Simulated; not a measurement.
# BaF2 (96 atoms) in the fluid state, part 3 of 3

Aim: follow BaF2 (96 atoms) in the fluid state with forces from DFT, and read its local order and motion.

Kohn-Sham DFT, PBE, PAW (set soft_2), plane waves.

The cell: 32 Ba and 64 F. The Brillouin zone is sampled at Γ only, in a cell whose shortest periodic width is 13 Å. Spin–orbit coupling is left out.

So far. Step 4 (Brought to 1700 K): Over the second half of 1040 fs the temperature averages 1688 K with swings of 118 K r.m.s. From first frame to last F has the largest mean square displacement, 5.8 Å² at the end; the farthest move is 4.93 Å. The vibrational density of states (Ba) has its highest peak at 40 cm⁻¹. The Langevin noise broadens this spectrum and gives it a smooth tail at high frequency. The run spans 1.04 ps, too short for its means to be equilibrium values.

**7. Single point at the last frame**

The last frame is solved again with fuller output, to read the electronic structure of a thermally displaced geometry.

The input, input.yaml:

```yaml
crystal:
  lattice:
    - [13.1718, 0.0, 0.0]
    - [0.0, 13.1718, 0.0]
    - [0.0, 0.0, 13.1718]
  atoms:
    - { symbol: Ba, position: [0.63892, 0.00772, 0.13668] }
    - { symbol: Ba, position: [0.44514, 0.19891, 0.27473] }
    - { symbol: Ba, position: [0.39579, 0.85687, 0.98236] }
    - { symbol: Ba, position: [0.7879, 0.82266, 0.3755] }
    [... 86 atom lines left out ...]
    - { symbol: F, position: [0.24535, 0.51568, 0.27721] }
    - { symbol: F, position: [0.06983, 0.1061, 0.00321] }
    - { symbol: F, position: [0.38354, 0.23965, 0.03943] }
    - { symbol: F, position: [0.2348, 0.54463, 0.75076] }
    - { symbol: F, position: [0.60251, 0.75674, 0.92095] }
    - { symbol: F, position: [0.06217, 0.14352, 0.29843] }
kpoints:
  mp_grid: { grid: [1, 1, 1] }
hamiltonian:
  xc: pbe
scf:
  occupations: { method: fermi_dirac, width: 0.146 }
output:
  forces: true
  stress: true
  populations: intrinsic
  dos:
    method: { smearing: { sigma: 0.15 } }
    de: 0.1
    projected: { site_lists: { Ba: [Ba], F: [F] } }
  eigenvalues: true
  write_density: true
  write_potential: true
  volumetric_format: npy
```

Command:

```bash
> dft run input.yaml --threads 32 --pin off --max-ram 143360MiB --backend cuda --events-out ev --progress --plain --runs-dir out
```

Numbers of over 12 decimals in the logs are rounded to 6 here.

Log:

```text
[...]
GPU FFT provider: cuFFT
GPU libraries: cuBLAS 13.8.1, cuFFT 12.4.0, cuSOLVER 12.3.2
[...]
Crystal: 96 atoms, lattice volume = 2285.259 Å³
Basis set: ecut = 420 eV, 44473 PW (Γ), exchange–correlation on 180×180×180 points (8 copies of the dense FFT grid, shifted against one another)
Bands: 491, of which v1, the nominal top of the filled ones, is band 384 counted from 1 (383 counted from 0)
Symmetry: 1 space group operations
[...]
k-points: 1
[...]
GPU buffer pool allocated for 729000 grid points (all kernels)
[...]
SCF iter   1: F=—  HF=-242278.934167 eV  |F-HF|=—  |Δ(HF+E_count)|=         —  Δρ=1.66e-3  dr2=8.04e-2  ethr=1.77e-3  ⟨swp⟩=12.0  Hψ=3222  notcnv=0
[...]
SCF iter   9: F=-242278.944023 eV  HF=-242278.944023 eV  |F-HF|=1.36e-8  |Δ(HF+E_count)|=   9.43e-8  Δρ=1.17e-6  dr2=3.54e-8  ethr=1.30e-11  ⟨swp⟩=15.0  Hψ=4294  notcnv=0
SCF 1 converged in 9 iterations: F = -242278.944023 eV  dr2 = 3.54e-8
[...]
WARN: The input density's exchange-correlation potential varies sharply where the density is thin. Do not read a vacuum level from v_tot or v_xc, or from such a field of the output density. On a cell that repeats whose density bears no net charge and no dipole along the vacuum's axis use v_es (v_loc + v_h of the components); [...]
SCF converged after 9 iterations
Free energy (F): -242278.944023 eV
[...]
Internal energy: -242278.943944 eV  (E = F + TS)
E sigma→0 (E₀):  -242278.943984 eV
Entropy (-TS):   -0.000079 eV (-0.001 meV/atom)
Fermi energy:    5.290509 eV
[...]
--- Forces (eV/Å), atoms counted from 1 ---
[... 96 lines of forces left out ...]
  max |Σ_I F_I| component: 3.73e-5 eV/Å
--- Stress (GPa, compression-positive) ---
        1.469078       0.156246       0.665279
        0.156246       0.881734      -0.279557
        0.665279      -0.279557       0.808738
  P = ⅓ Tr σ = 1.0532 GPa (10.532 kbar)
--- Band table (eV) ---
[... left out ...]
--- intrinsic populations: 96 sites ---
  site symbol       q [e]
[... 96 lines, one an atom, left out ...]
  spilling = 0.000000 (of n_electrons = 768.000000)
```

Wall time 2.4 s (1 × NVIDIA GB200 with 32 threads of Arm Neoverse V2, shared host); peak memory 1.4 GiB; 7.5 s of CPU time.

That memory is the host's; the program planned up to 5.8 GiB on the GPU.

The program notes that the exchange-correlation potential is rough where the density is thin.

Numbers from this run:

```yaml
free_energy: -242278.9440 eV
free_energy_per_atom: -2523.7390 eV/atom
scf_cycles: 9
pressure: 1.053 GPa
r_m_s_force_component: 0.9306 eV/Å
longest_force: 5.033 eV/Å
fermi_energy: 5.291 eV
spacing_of_highest_filled_and_lowest_empty_level: 3.532 eV
```

Neighbours are counted within 3.62 Å (F-Ba), the cutoffs taken from the dynamics.

Length of the force by element and coordination:

```tsv
element	coordination	atoms	mean length of the force (eV/Å)	spread	least	most
Ba	all	32	1.80	0.835	0.461	3.80
Ba	5	3	2.42	0.989	1.11	3.50
Ba	6	8	1.53	0.643	0.701	2.55
Ba	7	13	1.70	0.685	0.461	2.93
Ba	8	7	2.07	1.04	0.724	3.80
Ba	9	1	1.52	-	1.52	1.52
F	all	64	1.12	0.818	0.0415	5.03
F	2	4	1.23	0.157	1.02	1.43
F	3	32	1.04	0.688	0.252	3.49
F	4	25	1.23	1.03	0.0415	5.03
F	5	3	1.00	0.273	0.658	1.32
```

Intrinsic-atomic-orbital charges by element and coordination:

```tsv
element	coordination	atoms	mean charge (e)	spread	least	most
Ba	all	32	1.82	0.0107	1.80	1.85
Ba	5	3	1.84	-	1.84	1.85
Ba	6	8	1.82	-	1.82	1.84
Ba	7	13	1.82	-	1.80	1.83
Ba	8	7	1.81	-	1.81	1.82
Ba	9	1	1.80	-	1.80	1.80
F	all	64	-0.910	0.0095	-0.933	-0.890
F	2	4	-0.926	-	-0.933	-0.922
F	3	32	-0.912	-	-0.930	-0.894
F	4	25	-0.905	-	-0.918	-0.890
F	5	3	-0.898	-	-0.905	-0.893
```

States in the cell by windows of 1 eV, zero at the Fermi level; some projections on atomic orbitals stand beside the total:

```tsv
from (eV)	to (eV)	total	F p	Ba p
-14	-13	19.5	0.7	18.6
-13	-12	124.1	5.8	116.8
-12	-11	47.2	2.2	44.0
-11	-10	1.1	0.1	1.0
-10	-7	0.0	0.0	0.0
-7	-6	2.8	2.5	0.1
-6	-5	68.9	64.7	1.4
-5	-4	135.3	127.7	3.3
-4	-3	136.5	129.4	3.4
-3	-2	34.8	33.5	0.4
-2	-1	5.8	5.6	0.1
-1	1	0.0	0.0	0.0
1	2	2.0	0.0	0.0
2	3	19.9	0.8	0.2
3	4	52.4	1.4	0.2
```

Between -26 and -14 eV lie 128 more states.

The stored curve holds about 704 of the 768 electrons; the rest, give or take the few that broadening carries across the Fermi level, lie in deeper levels below its range.

Not all projections were asked for or kept, so they needn't add up to the total.

The levels nearest the highest filled one (over half full), pooled over k-points and spins:

```tsv
level less the highest filled one (eV)	occupation
-0.365	2
-0.244	2
-0.153	2
-0.101	2
-0.0147	2
0	2
3.53	0
4.15	0
4.24	0
4.45	0
4.48	0
4.52	0
```

Mean intrinsic-atomic-orbital charges: Ba +1.82, F -0.91 e.

Local excerpt of 10 atoms (numbers count through the whole input) about F39, which has 5 bonded neighbours where the commonest count for F is 3; x, y, z are measured from there.

```tsv
atom	x	y	z	distance (Å)	bonds	intrinsic-atomic-orbital charge (e)	Fx	Fy	Fz (eV/Å)
F39	0.00	0.00	0.00	0.00	5	-0.90	1.14	0.53	-0.43
Ba2	-2.14	-0.53	0.57	2.28	6	1.83	-0.53	-0.86	1.42
F46	-1.59	1.88	-0.41	2.49	4	-0.91	-1.55	-0.64	0.38
F33	1.89	-1.65	0.12	2.51	2	-0.92	0.77	-0.62	-0.25
Ba31	-0.54	0.93	-2.62	2.84	7	1.80	1.57	0.66	1.26
Ba28	2.41	0.20	1.67	2.94	6	1.82	0.12	-0.74	-1.34
F40	-0.67	-2.77	1.15	3.07	4	-0.90	-0.54	0.11	-0.10
Ba1	0.41	-3.05	-1.25	3.32	8	1.82	-0.36	0.81	0.07
Ba15	-0.08	3.22	0.84	3.33	7	1.82	0.21	2.05	-0.19
F51	3.25	1.13	-0.92	3.56	3	-0.90	-0.39	0.41	0.97
```

The column of bonds counts only the pairs F-Ba within 3.62 Å; other neighbours, such as metal atoms beside each other in a compound, aren't counted, and periodic images can show an atom twice.

**8. Functional HSE06**

HSE06 mixes in a quarter of exact exchange at short range, which counters self-interaction, at a higher cost.

This step: Kohn-Sham DFT, HSE06, PAW (set soft_2), plane waves.

input.yaml, the sections that differ from step 7:

```yaml
hamiltonian:
  xc: hse06
output:
  forces: true
  stress: true
  populations: intrinsic
  dos:
    method: { smearing: { sigma: 0.1 } }
    de: 0.1
    projected: { site_lists: { Ba: [Ba], F: [F] } }
  eigenvalues: true
# crystal, kpoints, scf: as in step 7
```

Log:

```text
[...]
Warning: output.stress: scf.exx.energy_threshold = 1e-6 eV is looser than the 1.6e-7 eV advised for a stress under a hybrid functional (1e-8 eV for each atom of the cell: 96, of which 16 are counted). Every SCF of the exchange loop can meet its threshold on dr2 while the loop round them stops early: [...]
[...]
Crystal: 96 atoms, lattice volume = 2285.259 Å³
Basis set: ecut = 420 eV, 44473 PW (Γ), exchange–correlation on 180×180×180 points (8 copies of the dense FFT grid, shifted against one another)
Bands: 491, of which v1, the nominal top of the filled ones, is band 384 counted from 1 (383 counted from 0)
Symmetry: 1 space group operations
[...]
k-points: 1
[...]
SCF iter   1: F=—  HF=-242278.848920 eV  |F-HF|=—  |Δ(HF+E_count)|=         —  Δρ=1.68e-3  dr2=8.68e-2  ethr=1.77e-3  ⟨swp⟩=18.0  Hψ=3658  notcnv=0  reapply=1
[...]
SCF iter   2: F=—  HF=-242278.937065 eV  |F-HF|=—  |Δ(HF+E_count)|=   8.81e-2  Δρ=1.27e-3  dr2=2.32e-2  ethr=1.13e-5  ⟨swp⟩=7.0  Hψ=1851  notcnv=0  defer=6
[...]
SCF iter   4: F=-242278.941452 eV  HF=-242278.940798 eV  |F-HF|=6.54e-4  |Δ(HF+E_count)|=   2.81e-3  Δρ=1.87e-4  dr2=4.91e-4  ethr=4.46e-7  ⟨swp⟩=5.0  Hψ=1099  notcnv=0
SCF 1 stopped early in 4 iterations: F = -242278.941452 eV  dr2 = 4.91e-4
[...]
Exchange kernel: α = 0.2500, screened, ω = 0.2079 Å⁻¹, Wigner–Seitz truncation, v(0) = 1004.6713 eV·Å³, q-mesh 1×1×1, nearest image of the exchange supercell L = 13.17 Å, pair-density grid 64×64×64, without the augmentation charges, whose exchange is taken in its separable form (sized by the pseudopotential files, [...]
Frozen-core exchange: fock
SCF iter   1: F=—  HF=-242422.845920 eV  |F-HF|=—  |Δ(HF+E_count)|=         —  Δρ=8.65e-3  dr2=2.41e0  ethr=6.39e-7  ⟨swp⟩=15.0  Hψ=3883  notcnv=0  reapply=1
[...]
SCF iter   2: F=—  HF=-242422.205283 eV  |F-HF|=—  |Δ(HF+E_count)|=   6.41e-1  Δρ=7.11e-3  dr2=4.43e-1  ethr=6.39e-7  ⟨swp⟩=6.0  Hψ=2497  notcnv=0
[...]
SCF iter   5: F=—  HF=-242422.278205 eV  |F-HF|=—  |Δ(HF+E_count)|=   5.23e-3  Δρ=1.03e-4  dr2=2.97e-3  ethr=1.31e-8  ⟨swp⟩=5.0  Hψ=2947  notcnv=0
eigensolver tolerance schedule calibrated: the retry pair's looser diagonalisation under-reported the residual by θ = 0.37 (0.22/decade); ethr = c·dr2/N_el runs at the constant in force after the calibration composes with the one it found (an armed cap, an earlier calibration), c = 2.1e-2
SCF iter   6: F=—  HF=-242422.305502 eV  |F-HF|=—  |Δ(HF+E_count)|=   2.73e-2  Δρ=8.31e-4  dr2=1.07e-2  ethr=4.41e-9  ⟨swp⟩=9.0  Hψ=2509  notcnv=0  defer=4
[...]
SCF iter   8: F=-242422.302126 eV  HF=-242422.302130 eV  |F-HF|=3.39e-6  |Δ(HF+E_count)|=   2.47e-5  Δρ=1.50e-5  dr2=5.53e-5  ethr=2.22e-9  ⟨swp⟩=6.0  Hψ=1369  notcnv=0
SCF 2 stopped early in 8 iterations: F = -242422.302126 eV  dr2 = 5.53e-5
  Residual-converged pass: ⟨swp⟩=4.0  Hψ=1332  notcnv=0  max |occ|·‖R‖ = 6.1e-6 eV (tolerance 6.7e-6 eV)  dr2=5.53e-5  dr2_onsite=6.26e-7  max |Δocc| = 2.1e-15
[...]
hybrid outer 1: dexx = +2.753e-1 eV, tail = 9.20e-4 eV
[...]
Frozen-core exchange: fock
SCF iter   1: F=—  HF=-242422.298656 eV  |F-HF|=—  |Δ(HF+E_count)|=         —  Δρ=7.32e-5  dr2=7.89e-5  ethr=5.99e-7  ⟨swp⟩=16.0  Hψ=1733  notcnv=0  reapply=1
[...]
SCF iter   8: F=-242422.298702 eV  HF=-242422.298702 eV  |F-HF|=2.12e-9  |Δ(HF+E_count)|=   8.21e-9  Δρ=4.37e-7  dr2=2.92e-9  ethr=5.50e-12 (applied; sched 1.00e-12)  ⟨swp⟩=3.0  Hψ=972  notcnv=0
SCF 3 converged in 8 iterations: F = -242422.298702 eV  dr2 = 2.92e-9
[...]
hybrid outer 2: dexx = +8.531e-6 eV, tail = 1.29e-7 eV, Δε = 2.36e-3 eV (about 3.88e-5 eV left of the loop's levels), ΔF = 6.02e-3 eV/Å (tail 4.64e-4)
[...]
Frozen-core exchange: fock
SCF iter   1: F=—  HF=-242422.298703 eV  |F-HF|=—  |Δ(HF+E_count)|=         —  Δρ=1.30e-6  dr2=1.20e-8  ethr=8.41e-11  ⟨swp⟩=20.0  Hψ=2331  notcnv=14  reapply=1
[...]
SCF iter   2: F=-242422.298703 eV  HF=-242422.298703 eV  |F-HF|=2.88e-9  |Δ(HF+E_count)|=   1.31e-9  Δρ=4.56e-7  dr2=3.56e-9  ethr=6.41e-12 (applied; sched 1.00e-12)  ⟨swp⟩=4.0  Hψ=1133  notcnv=0
SCF 4 converged in 2 iterations: F = -242422.298703 eV  dr2 = 3.56e-9
[...]
hybrid SCF converged: 3 outer / 18 inner (+4 warm-up), last move |dexx| = 2.70e-9 eV, tail = 7.62e-9 eV
Stability not checked: this state was not tested for a lower state beside it, because the functional holds exact exchange (a hybrid, or Hartree-Fock), whose exchange loop this test does not read (fock_operator; see scf.lower_state_search)
Free energy (F): -242422.298703 eV
Frozen-core exchange: fock
[...]
Internal energy: -242422.298702 eV  (E = F + TS)
E sigma→0 (E₀):  -242422.298703 eV
Entropy (-TS):   -0.000000 eV (-0.000 meV/atom)
Fermi energy:    4.744512 eV
[...]
Σ components = -242422.298703   (vs F -242422.298703, Δ=0.00e0)
--- Forces (eV/Å), atoms counted from 1 ---
[... 96 lines of forces left out ...]
  max |Σ_I F_I| component: 7.73e-5 eV/Å
--- Stress (GPa, compression-positive) ---
        0.682199       0.113446       0.679412
        0.113446       0.091090      -0.301297
        0.679412      -0.301297       0.043848
  P = ⅓ Tr σ = 0.2724 GPa (2.724 kbar)
--- Band table (eV) ---
[... left out ...]
--- intrinsic populations: 96 sites ---
  site symbol       q [e]
[... 96 lines, one an atom, left out ...]
  spilling = 0.000000 (of n_electrons = 768.000000)
```

The job ended after 26 s (1 × NVIDIA GB200 with 32 threads; peak memory 8.9 GiB; 6.2 min of CPU time).

That memory is the host's.

The program notes that the exchange threshold is loose for the stress.

Geometry and reference: those of the single point at the last frame.

Forces differ from those of the single point at the last frame by 46 meV/Å r.m.s., 4.9 % of their size; the pressure by -0.78 GPa and the gap by +1.7 eV.

Numbers from this run:

```
free energy                                      : -242422.2987 eV
free energy per atom                             : -2525.2323 eV/atom
SCF cycles                                       : 22
pressure                                         : 0.2724 GPa
r.m.s. force component                           : 0.9418 eV/Å
longest force                                    : 5.059 eV/Å
Fermi energy                                     : 4.745 eV
gap (highest filled to lowest empty level) : 5.255 eV
```

Length of the force by element and coordination:

```tsv
element	coordination	atoms	mean length of the force (eV/Å)	spread	least	most
Ba	all	32	1.83	0.839	0.456	3.77
Ba	5	3	2.44	0.985	1.14	3.52
Ba	6	8	1.55	0.623	0.704	2.47
Ba	7	13	1.74	0.712	0.456	2.96
Ba	8	7	2.11	1.03	0.731	3.77
Ba	9	1	1.53	-	1.53	1.53
F	all	64	1.14	0.810	0.0437	5.06
F	2	4	1.21	0.157	0.987	1.41
F	3	32	1.06	0.675	0.254	3.50
F	4	25	1.24	1.03	0.0437	5.06
F	5	3	1.03	0.233	0.723	1.29
```

Intrinsic-atomic-orbital charges by element and coordination:

```tsv
element	coordination	atoms	mean charge (e)	spread	least	most
Ba	all	32	1.84	0.0099	1.81	1.86
Ba	5	3	1.85	-	1.85	1.86
Ba	6	8	1.84	-	1.83	1.85
Ba	7	13	1.83	-	1.81	1.85
Ba	8	7	1.83	-	1.82	1.84
Ba	9	1	1.82	-	1.82	1.82
F	all	64	-0.918	0.008	-0.938	-0.901
F	2	4	-0.932	-	-0.938	-0.929
F	3	32	-0.920	-	-0.935	-0.908
F	4	25	-0.914	-	-0.924	-0.901
F	5	3	-0.908	-	-0.913	-0.903
```

States in the cell by windows of 1 eV, zero at the Fermi level; some projections on atomic orbitals stand beside the total:

```tsv
from (eV)	to (eV)	total	F p	Ba s	Ba p
-18	-15	0.0	0.0	0.0	0.0
-15	-14	12.5	0.6	0.0	11.8
-14	-13	119.1	6.8	0.3	110.9
-13	-12	57.0	2.8	0.1	53.2
-12	-11	3.6	0.2	0.0	3.3
-11	-8	0.0	0.0	0.0	0.0
-8	-7	4.3	4.0	0.1	0.1
-7	-6	70.5	66.4	0.9	1.6
-6	-5	126.1	118.9	1.2	3.6
-5	-4	136.7	129.3	0.9	4.2
-4	-3	36.6	35.3	0.2	0.5
-3	-2	9.9	9.5	0.1	0.2
-2	2	0.0	0.0	0.0	0.0
2	3	2.1	0.0	1.6	0.0
3	4	23.5	0.7	10.0	0.2
4	5	49.2	1.0	10.7	0.2
```

Between -26 and -18 eV lie 102 more states.

The stored curve holds about 679 of the 768 electrons; the rest, give or take the few that broadening carries across the Fermi level, lie in deeper levels below its range.

Not all projections were asked for or kept, so they needn't add up to the total.

The levels nearest the highest filled one (over half full), pooled over k-points and spins:

```tsv
level less the highest filled one (eV)	occupation
-0.321	2
-0.201	2
-0.120	2
-0.0841	2
-0.0164	2
0	2
5.25	0
5.89	0
5.96	0
6.19	0
6.24	0
6.26	0
```

**9. Outcome**

* mean temperature, second half (liquid at 1700 K): 1714 K
* temperature swing, second half (liquid at 1700 K): 157.2 K
* mean pressure, second half (liquid at 1700 K): 1.147 GPa
* slope of the conserved energy against time, by least squares (liquid at 1700 K): 0.0001 meV/atom/ps
* free energy per atom: -2523.7390 eV/atom
* pressure: 1.053 GPa
* r.m.s. force component: 0.9306 eV/Å
* gap (highest filled to lowest empty level): 3.532 eV
* wall time of the 6 DFT runs: 22 min

What this shows: Melting at 2550 K: by the end of the lags followed (0.48 ps), the least mobile element has a mean square displacement of 2.0 Å², too little over such short lags to show that the memory of the start is lost. Liquid at 1700 K: by the end of the lags followed (2.18 ps), the least mobile element has a mean square displacement of 4.6 Å², still rising in step with time, as in a fluid. Liquid at 1700 K: the slope of the later half of the mean square displacement gives diffusion coefficients of about 3.0e-5 cm²/s (Ba) and 1.3e-4 cm²/s (F); over so short a run these are rough. Liquid at 1700 K: by these cutoffs 41 % of Ba atoms have 7 and 50 % of F atoms have 3 bonded neighbours. Filled and empty levels are parted by 3.53 eV (at Γ alone); a semilocal functional tends to put such gaps too low. In a disordered cell it changes from sample to sample and from frame to frame. HSE06 at the same geometry puts the gap at 5.25 eV, a change of +1.72 eV.

Caveats: At the set density the liquid holds a mean pressure of 1.1 GPa, so this isn't the functional's own density for the liquid at that temperature. The pressure of a single frame lacks the kinetic term, about 0.99 GPa here.

[Logs are printed without paths, hosts, clocks, repeated set-up lines and the standing remarks that a program may print on its own settings, such as how far it seeks lower states.]

[Hosts, paths, dates, database ids (printed as entryN), source tags and the programs' standing remarks are cut or masked in the printed files.]
